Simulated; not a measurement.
# Lattice dynamics of CaS (model cell, started as zinc blende), part 3 of 3

How does CaS (model cell, started as zinc blende) vibrate, and is this structure a minimum?

DFT PBEsol, scalar-relativistic, plane waves, PAW; PAW set soft_1.

So far. Step 3 (Tight relaxation): The forces vanish by symmetry and the pressure is 0.003 GPa, within the tolerances set. The cell now holds 30.19 Å³/atom. Step 4 (Zone-centre response): Before it was imposed, the acoustic sum rule was missed by 9.4e-5 eV/Å² and the charge sum rule by 5.5e-6 e. Small misses are needed for a sound result but don't prove that mesh and cutoff are converged. The lowest optical mode is real, 264 cm⁻¹. The relaxed cell has a = 6.228 Å (conventional setting).

The structure was built from a prototype and need not be the compound's stable phase.

## Step 5: Phonons on a q mesh

Stability and thermal properties need the whole zone. Linear response on a 4×4×4 q mesh gives force constants as far as a supercell of that size would, and the tensors from the zone-centre run are typed in so that the long-range dipole term is interpolated apart.

Contents of input.yaml:

```yaml
crystal:
  lattice:
    - [0.0, 3.1139274363, 3.1139274363]
    - [3.1139274363, 0.0, 3.1139274363]
    - [3.1139274363, 3.1139274363, 0.0]
  atoms:
    - { symbol: Ca, position: [0.0, 0.0, 0.0] }
    - { symbol: S, position: [0.25, 0.25, 0.25] }
kpoints:
  mp_grid: { grid: [8, 8, 8] }
hamiltonian:
  xc: pbesol
  pseudopotentials: { kind: paw, paw: { folder: soft_1 }, xc_functional: pbe }
scf:
  occupations: { method: fixed }
output:
  eigenvalues: true
phonons:
  method: dfpt
  qmesh: [4, 4, 4]
  temperatures: { t_max: 1000, t_step: 50 }
  qpath:
    path:
      - [[0.0, 0.0, 0.0], [-0.5, -0.5, 0.0], [-0.375, -0.375, 0.25]]
      - [[-0.375, 0.0, 0.375], [0.0, 0.0, 0.0], [0.0, 0.0, 0.5], [-0.5, -0.25, 0.25], [-0.5, -0.5, 0.0]]
    npoints: 10
  non_analytic_term:
    high_frequency_dielectric_tensor: [[3.7068, 0.0, 0.0], [0.0, 3.7068, 0.0], [0.0, 0.0, 3.7068]]
    born_effective_charges:
      - { species: Ca, tensor: [[1.9847, 0.0, 0.0], [0.0, 1.9847, 0.0], [0.0, 0.0, 1.9847]] }
      - { species: S, tensor: [[-1.9847, 0.0, 0.0], [0.0, -1.9847, 0.0], [0.0, 0.0, -1.9847]] }
    source: "zone-centre run at this cell"
```

On the command line:

```console
$ dft run input.yaml --threads 4 --pin off --max-ram 10240MiB --backend cpu --events-out ev --progress --plain --runs-dir out
```

Numbers of over 12 decimals in the logs are rounded to 6 here.

What it wrote:

```text
Warning: phonons: the dynamical matrix that this run interpolates holds no multipole term above the dipole-dipole one, and a site of this crystal is no centre of inversion, so its interpolated transverse optical and acoustic branches and sound speeds can stay off near Gamma, and the density of states and the thermodynamics with them. What a run solves at a wave vector of phonons.qpoints, Gamma apart, where the deck admits one, is free of this, and under fd what a larger phonons.supercell samples
[...]
Crystal: 2 atoms, lattice volume = 60.389 Å³
Basis set: ecut = 420 eV, 1243 PW (Γ), exchange–correlation on 60×60×60 points (8 copies of the dense FFT grid, shifted against one another)
Bands: 12, of which v1, the nominal top of the filled ones, is band 8 counted from 1 (7 counted from 0)
Symmetry: 24 space group operations
k-points: 29 of 512 (time reversal used)
[...]
SCF iter   1: F=—  HF=-2682.865712 eV  |F-HF|=—  |Δ(HF+E_count)|=         —  Δρ=3.49e-2  dr2=1.21e0  ethr=3.10e-3  ⟨swp⟩=4.7  Hψ=2010  notcnv=0  defer=40
[...]
SCF iter   9: F=-2682.400828 eV  HF=-2682.400828 eV  |F-HF|=9.09e-13  |Δ(HF+E_count)|=  1.73e-11  Δρ=5.07e-8  dr2=9.67e-13  ethr=1.00e-12  ⟨swp⟩=9.5  Hψ=2488  notcnv=0
SCF 1 converged in 9 iterations: F = -2682.400828 eV  dr2 = 9.67e-13
[...]
NSCF: frozen V_eff on 29 k-points
[...]
DFPT response loops at q = (0, 0, 0) (fractional): preconditioner auto → none (the input reference at scf.mixing.eps_inf says where Resta's filter doesn't serve); β = 0.50; Broyden in place of MSR1
[...]
SCF converged after 9 iterations
Free energy (F): -2682.400828 eV
[...]
Internal energy: -2682.400828 eV  (E = F + TS)
E sigma→0 (E₀):  -2682.400828 eV
Fermi energy:    2.552750 eV
[...]
--- Band table (eV; the first three rows and the last of 29) ---
  k-point 0: bands = [... 4 lower, -7.4057, 2.3847, 2.3847, 2.3847, 6.1419, 8.4056, 8.4056, 10.5535]
  k-point 1: bands = [... 4 lower, -7.3547, 2.1492, 2.4051, 2.4051, 6.6059, 8.3052, 8.3052, 10.3267]
  k-point 2: bands = [... 4 lower, -7.2311, 1.7345, 2.4501, 2.4501, 7.5113, 8.2183, 8.2183, 9.8425]
  k-point 28: bands = [... 4 lower, -6.9437, 1.8088, 1.9042, 2.4970, 6.4936, 7.8530, 9.1026, 9.4676]
--- Phonons (Γ-DFPT): 2 representative perturbations + reference (Σ response iterations 6) ---
  ASR residual: 9.653e-5 → 0.000e0 eV/Å²; symmetrization residual: 2.616e-7 eV/Å²
  ASR residual per site (eV/Å²): 4.53e-5 9.65e-5
  Γ frequencies (cm⁻¹): 0.00 0.00 0.00 263.95 263.95 263.95
--- Phonons (arbitrary-q DFPT): 8 irreducible q on the 4×4×4 mesh ---
  q = [0.0000, 0.0000, 0.0000] (star 1, of the zone-centre solve; hermiticity 1.15e-7, symmetrization 6.58e-14): -0.00 -0.00 -0.00 263.95 263.95 263.95
  q = [0.0000, 0.0000, 0.2500] (star 8, 2 solved perturbations on 288 of 512 k-point pairs; hermiticity 3.53e-7, symmetrization 5.25e-14): 35.37 35.37 125.41 262.18 262.18 319.44
[...]
q = [0.0000, 0.2500, 0.2500] (star 6, 4 solved perturbations in 528 linear systems a pass and spin channel, the states on 164 of 512 k-point pairs; hermiticity 2.30e-7, symmetrization 1.35e-13): 61.39 61.39 126.68 260.66 260.66 319.34
[...]
sum rule: each row above includes the acoustic sum rule's correction from the zone centre's row sums; it moved no ω² by more than (0.90 cm⁻¹)²
  mesh force constants: q→R imaginary residual 1.81e-18; ASR residual 9.653e-5 → 0.000e0 eV/Å²; symmetrization residual 2.665e-15 eV/Å²
  interpolated dispersion: 63 rows × 6 modes
  density of states and harmonic sums: on the 20×20×20 q-mesh, interpolated from the force constants of a 4×4×4 supercell (with the dipole–dipole term of supplied tensors)
  largest difference from the sums on the solved wave vectors: F 1.05e-2 eV, S 1.45e-5 and C_V 4.00e-6 eV/K
  zero-point energy: 0.070477 eV/cell   skipped modes (ω ≤ 0): 3   left out of the sums: 6.25e-5 of the cell's modes: C_V's classical limit lies that fraction below 3 k_B per atom; for a crystal, a wire or a layer, F and S can be off by more, and a phonons.interpolated_qmesh denser along its periods is the remedy for the sampling
```

It took 71 s on 4 threads of Arm Neoverse V2, shared host; peak memory 1 GiB.

This step gave:

- sum-rule residual before enforcement: 9.65e-5 eV/Å²
- lowest frequency on the path: 0 cm⁻¹
- highest frequency on the path or at a solved wavevector: 343.9 cm⁻¹
- mean frequency: 189.5 cm⁻¹
- Debye temperature (second moment): 388 K
- logarithmic mean frequency: 161.5 cm⁻¹
- lowest mode on the q mesh (acoustic modes at Γ apart): 35.37 cm⁻¹
- zero-point energy per atom: 35.24 meV
- heat capacity at 300 K: 23.00 J/(mol atoms K)
- vibrational entropy at 300 K: 32.33 J/(mol atoms K)

Frequencies (cm⁻¹) solved at each irreducible wavevector; negative means imaginary. Frequencies by wavevector, by row:

| q in reciprocal lattice units | star | mode 1 | mode 2 | mode 3 | mode 4 | mode 5 | mode 6 |
| --- | --- | --- | --- | --- | --- | --- | --- |
| 0 0 0 | 1 | 0 | 0 | 0 | 263.9 | 263.9 | 263.9 |
| 0 0 0.25 | 8 | 35.4 | 35.4 | 125.4 | 262.2 | 262.2 | 319.4 |
| 0 0 -0.5 | 4 | 50.2 | 50.2 | 219.1 | 260.5 | 260.5 | 262.7 |
| 0 0.25 0.25 | 6 | 61.4 | 61.4 | 126.7 | 260.7 | 260.7 | 319.3 |
| 0 0.25 -0.5 | 24 | 73.7 | 110.1 | 196.1 | 258.2 | 258.4 | 270.5 |
| 0 0.25 -0.25 | 12 | 54.5 | 112.5 | 168.9 | 259.6 | 262.8 | 283.3 |
| 0 -0.5 -0.5 | 3 | 90.2 | 90.2 | 241.4 | 244.7 | 256.1 | 256.1 |
| 0.25 -0.5 -0.25 | 6 | 112 | 122.1 | 218.8 | 233.2 | 258.1 | 261.2 |

Interpolated from a 4×4×4 q mesh, with the LO-TO term (at Γ the limit along the path; where Γ stands inside the path, tables give the limit on arrival). Phonon branches along the path, in cm⁻¹:

| point | branch 1 | branch 2 | branch 3 | branch 4 | branch 5 | branch 6 |
| --- | --- | --- | --- | --- | --- | --- |
| Γ | 0 | 0 | 0 | 264 | 264 | 344 |
| halfway | 61 | 61 | 127 | 261 | 261 | 319 |
| X | 90 | 90 | 241 | 245 | 256 | 256 |
| halfway | 87 | 106 | 234 | 242 | 257 | 259 |
| U | 78 | 130 | 219 | 242 | 258 | 262 |
| jump to K | 78 | 130 | 219 | 242 | 258 | 262 |
| halfway | 39 | 85 | 133 | 261 | 264 | 308 |
| Γ | 0 | 0 | 0 | 264 | 264 | 344 |
| halfway | 35 | 35 | 125 | 262 | 262 | 319 |
| L | 50 | 50 | 219 | 260 | 260 | 263 |
| halfway | 72 | 108 | 209 | 254 | 259 | 263 |
| W | 112 | 122 | 219 | 233 | 258 | 261 |
| halfway | 101 | 105 | 230 | 239 | 258 | 259 |
| X | 90 | 90 | 241 | 245 | 256 | 256 |

The phonon branches as a text plot (rows in cm⁻¹):

```
    337 |****                     *********
    322 |    ***                 *         **
    308 |       *               *            *
    294 |        *             *              *
    279 |         **         **                *
    265 |********   *  ****************************************
    251 |        ***********                         ****     ***
    236 |            ******                              ********
    222 |           *   ***                      ***     *****
    208 |                  *                    *   *****
    193 |         **        *                  *
    179 |        *           **
    165 |                                     *
    150 |       *              *             *
    136 |                 ***   *
    122 |      *        **   **             *          ******
    107 |    **        *       * *         *          *  ******
     93 |         ******                             *  *     ***
     79 |   *   **      ***     * **      *         * **
     64 |      *           **    *                 ***
     50 |  * **              ***  ***    *    ******
     36 |   *                   **  *       **
     21 | **                      ** *  * **
      7 |**                         ******
         Γ           X  U|K            Γ         L        W     X
```

Tetrahedra on a 20×20×20 mesh, mean over bins of 5 cm-1. Interpolated from a 4×4×4 q mesh. Phonon density of states against wavenumber; read off at these points:

wavenumber (cm⁻¹), phonon density of states (1/cm⁻¹/cell) and a bar:
```
        2      0.000 
       18      0.003 
       32      0.006 #
       52      0.024 ###
       68      0.026 ###
       82      0.029 ####
       88      0.030 ####
       98      0.021 ###
      118      0.018 ##
      132      0.007 #
      148      0.005 #
      162      0.006 #
      182      0.009 #
      198      0.014 ##
      208      0.026 ###
      212      0.016 ##
      228      0.003 
      248      0.015 ##
      262      0.228 ##############################
      278      0.012 ##
      292      0.009 #
      312      0.007 #
      328      0.005 #
      342      0.001
```

The partial phonon density of states has structure finer than the step of the table below, so its rows give means over 10 cm⁻¹, whole bins alone (the curve runs from -10 to 362 cm⁻¹). Peaks (cm⁻¹: height): Ca 74.3: 0.0173, 207.7: 0.0154, 259.3: 0.104; S 261.6: 0.126.

Phonopy on the run's constants, 15x15x15 mesh, Gaussian sigma 2.7 cm-1. Interpolated from a 4×4×4 q mesh. Partial phonon density of states against wavenumber; means over each step; values in 1/cm⁻¹/cell:

| wavenumber (cm⁻¹) | Ca | S |
| --- | --- | --- |
| 0 | 1.7e-4 | 1.3e-4 |
| 10 | 7.5e-4 | 6.0e-4 |
| 20 | 0.00171 | 0.00139 |
| 30 | 0.00312 | 0.00255 |
| 40 | 0.00556 | 0.00458 |
| 50 | 0.0102 | 0.00850 |
| 60 | 0.0138 | 0.0116 |
| 70 | 0.0146 | 0.0122 |
| 80 | 0.0152 | 0.0126 |
| 90 | 0.0147 | 0.0121 |
| 100 | 0.0113 | 0.00914 |
| 110 | 0.00956 | 0.00773 |
| 120 | 0.0101 | 0.00829 |
| 130 | 0.00675 | 0.00550 |
| 140 | 0.00238 | 0.00197 |
| 150 | 0.00261 | 0.00217 |
| 160 | 0.00304 | 0.00249 |
| 170 | 0.00391 | 0.00317 |
| 180 | 0.00486 | 0.00380 |
| 190 | 0.00587 | 0.00434 |
| 200 | 0.00948 | 0.00629 |
| 210 | 0.0127 | 0.00711 |
| 220 | 0.00490 | 0.00210 |
| 230 | 0.00162 | 0.00107 |
| 240 | 0.00224 | 0.00589 |
| 250 | 0.0117 | 0.0174 |
| 260 | 0.0791 | 0.0966 |
| 270 | 0.0162 | 0.0209 |
| 280 | 0.00475 | 0.00624 |
| 290 | 0.00445 | 0.00567 |
| 300 | 0.00398 | 0.00494 |
| 310 | 0.00327 | 0.00402 |
| 320 | 0.00267 | 0.00328 |
| 330 | 0.00194 | 0.00239 |
| 340 | 8.7e-4 | 0.00108 |
| 350 | 3.8e-5 | 4.6e-5 |

Second derivatives of the energy by pair, one row for each kind of neighbour of each atom listed. Each entry sums the pair over the periodic images of the supercell that the q mesh stands for, and in a polar crystal it holds the long-range dipole part too. Force constants by pair, by row:

| atom | neighbour | distance (Å) | third of the trace (eV/Å²) | along the pair's line (eV/Å²) |
| --- | --- | --- | --- | --- |
| Ca1 | itself | 0 | 5.969 | – |
| Ca1 | S | 2.697 | -1.353 | -3.165 |
| Ca1 | Ca | 4.404 | -0.0467 | -0.5318 |
| Ca1 | S | 5.164 | -0.0127 | 0.2056 |
| Ca1 | Ca | 6.228 | -0.0076 | -0.108 |
| Ca1 | S | 6.787 | 0.0459 | 0.1641 |
| S2 | itself | 0 | 5.472 | – |
| S2 | Ca | 2.697 | -1.353 | -3.165 |
| S2 | S | 4.404 | -0.0132 | -0.4115 |
| S2 | Ca | 5.164 | -0.0127 | 0.2056 |
| S2 | S | 6.228 | -0.0042 | -0.0962 |
| S2 | Ca | 6.787 | 0.0459 | 0.1641 |

Harmonic thermodynamic functions per atom, from the density of states. Interpolated from a 4×4×4 q mesh. Thermodynamic functions, by row:

| T (K) | F_vib (meV/atom) | S (J/mol-atom/K) | C_V (J/mol-atom/K) |
| --- | --- | --- | --- |
| 0 | 35.24 | 0 | 0 |
| 50 | 34.51 | 4.066 | 6.595 |
| 100 | 30.62 | 11.02 | 14.03 |
| 200 | 12.47 | 23.37 | 20.94 |
| 300 | -16.64 | 32.33 | 23 |
| 400 | -53.78 | 39.07 | 23.82 |
| 500 | -97.15 | 44.43 | 24.21 |
| 600 | -145.6 | 48.87 | 24.43 |
| 700 | -198.2 | 52.65 | 24.56 |
| 800 | -254.5 | 55.93 | 24.65 |
| 900 | -314 | 58.84 | 24.71 |
| 1000 | -376.4 | 61.44 | 24.76 |

Harmonic mean-square displacement, third of the trace. Interpolated from a 4×4×4 q mesh. Mean square displacements, by row:

| T (K) | Ca1 U_eq (Å²) | S2 U_eq (Å²) |
| --- | --- | --- |
| 0 | 0.00353 | 0.00397 |
| 100 | 0.00956 | 0.01014 |
| 300 | 0.0263 | 0.02752 |
| 600 | 0.05211 | 0.05442 |

Symmetry leaves 8 wavevectors to solve. The lowest mode among them, the acoustic zeros apart, lies at q = (0, 0, 0.25) and is real, 35.4 cm⁻¹.

## Step 6: Isotope substitution, element Ca, natural mass 40.078 amu

An isotope changes the mass and not the force constants, so no new electronic calculation is needed; the shifts show which modes move this element.

The same force constants with the mass of Ca changed from 40.078 to 47.953 u (phonopy, no LO-TO term). Both lists are sorted by frequency; levels can cross, so a row need not hold one and the same mode. Modes under 3 cm⁻¹ are left out. Isotope shifts, by row:

| q | rank | natural mass (cm⁻¹) | changed mass (cm⁻¹) |
| --- | --- | --- | --- |
| 0 0 0 | 4 | 263.9 | 254.1 |
| 0 0 0 | 5 | 263.9 | 254.1 |
| 0 0 0 | 6 | 263.9 | 254.1 |
| 0 0 0.25 | 1 | 35.37 | 33.61 |
| 0 0 0.25 | 2 | 35.37 | 33.61 |
| 0 0 0.25 | 3 | 125.4 | 119.1 |
| 0 0 0.25 | 4 | 262.2 | 252.3 |
| 0 0 0.25 | 5 | 262.2 | 252.3 |
| 0 0 0.25 | 6 | 319.4 | 307.6 |
| 0 0 -0.5 | 1 | 50.24 | 47.77 |
| 0 0 -0.5 | 2 | 50.24 | 47.77 |
| 0 0 -0.5 | 3 | 219.1 | 205.9 |
| 0 0 -0.5 | 4 | 260.5 | 250.5 |
| 0 0 -0.5 | 5 | 260.5 | 250.5 |
| 0 0 -0.5 | 6 | 262.7 | 255.5 |
| 0 0.25 0.25 | 1 | 61.39 | 58.31 |
| 0 0.25 0.25 | 2 | 61.39 | 58.31 |
| 0 0.25 0.25 | 3 | 126.7 | 120.3 |
| 0 0.25 0.25 | 4 | 260.7 | 250.9 |
| 0 0.25 0.25 | 5 | 260.7 | 250.9 |
| 0 0.25 0.25 | 6 | 319.3 | 307.5 |

A mode of this element alone would shift by -8.58 %. The highest zone-centre frequency without the field goes from 263.9 to 254.1 cm⁻¹ (-3.7 %). The product of the frequency ratios over all optical modes at Γ is 0.893; the product rule, (m/m′)^(3k/2) (M′/M)^(3/2) with k = 1 such atoms and M the mass of the cell, gives 0.893.

## Step 7: Isotope substitution, element S, natural mass 32.06 amu

The same for S, from 32.06 to 33.97 u.

A mode of this element alone would shift by -2.85 %. The highest zone-centre frequency without the field goes from 263.9 to 259.8 cm⁻¹ (-1.6 %). The product of the frequency ratios over all optical modes at Γ is 0.954; the product rule, (m/m′)^(3k/2) (M′/M)^(3/2) with k = 1 such atoms and M the mass of the cell, gives 0.954.

## Step 8: Results

```
space group after relaxation (within 0.01 Å)            : F-43m
volume per atom                                         : 30.2 Å³
gap on the k-mesh                                       : 3.59 eV
highest optical mode at the zone centre (no LO-TO term) : 264 cm⁻¹
top of the zone-centre spectrum with the field          : 344 cm⁻¹
lowest optical zone-centre mode                         : 264 cm⁻¹
mean high-frequency dielectric constant                 : 3.71
mean static dielectric constant                         : 6.29
largest Born charge (third of the trace)                : 1.98 e
lowest mode on the q mesh (acoustic modes at Γ apart)   : 35.4 cm⁻¹
highest frequency on the path or at a solved wavevector : 344 cm⁻¹
zero-point energy per atom                              : 35.2 meV
heat capacity at 300 K                                  : 23.0 J/(mol atoms K)
vibrational entropy at 300 K                            : 32.3 J/(mol atoms K)
Debye temperature (second moment)                       : 388 K
imaginary modes on the 4×4×4 q mesh                     : none
```

The structure is a minimum as far as tested: no mode is imaginary at the 8 irreducible wavevectors of the 4×4×4 mesh, and the softest away from the acoustic zeros lies at 35 cm⁻¹. Without the field, the optical modes at Γ form one degenerate level at 264 cm⁻¹. With the macroscopic field of the longitudinal modes the top of the zone-centre spectrum lies at 344 cm⁻¹, against 264 cm⁻¹ without it. Lattice motion raises the mean dielectric constant from 3.707 to 6.293. The strongest infrared line is at 264 cm⁻¹. Averaged over orientations, the strongest Raman line at 532 nm and 300 K is at 264 cm⁻¹, among the modes without the field; their longitudinal partners can be Raman active too. The program warns that the interpolation holds no quadrupole term, so branches close to Γ can be off in this crystal. The PAW files were made for PBE and serve the other functionals too. The starting cell was built on a prototype and not taken from a measurement, so the phase need not exist. These are harmonic frequencies at zero temperature: anharmonic shifts, linewidths and thermal expansion are left out.

[Logs are printed without paths, hosts, clocks, repeated set-up lines and the standing remarks that a program may print on its own settings, such as how far it seeks lower states.]

[Hosts, paths, dates, database ids (printed as entryN), source tags and the programs' standing remarks are cut or masked in the printed files.]
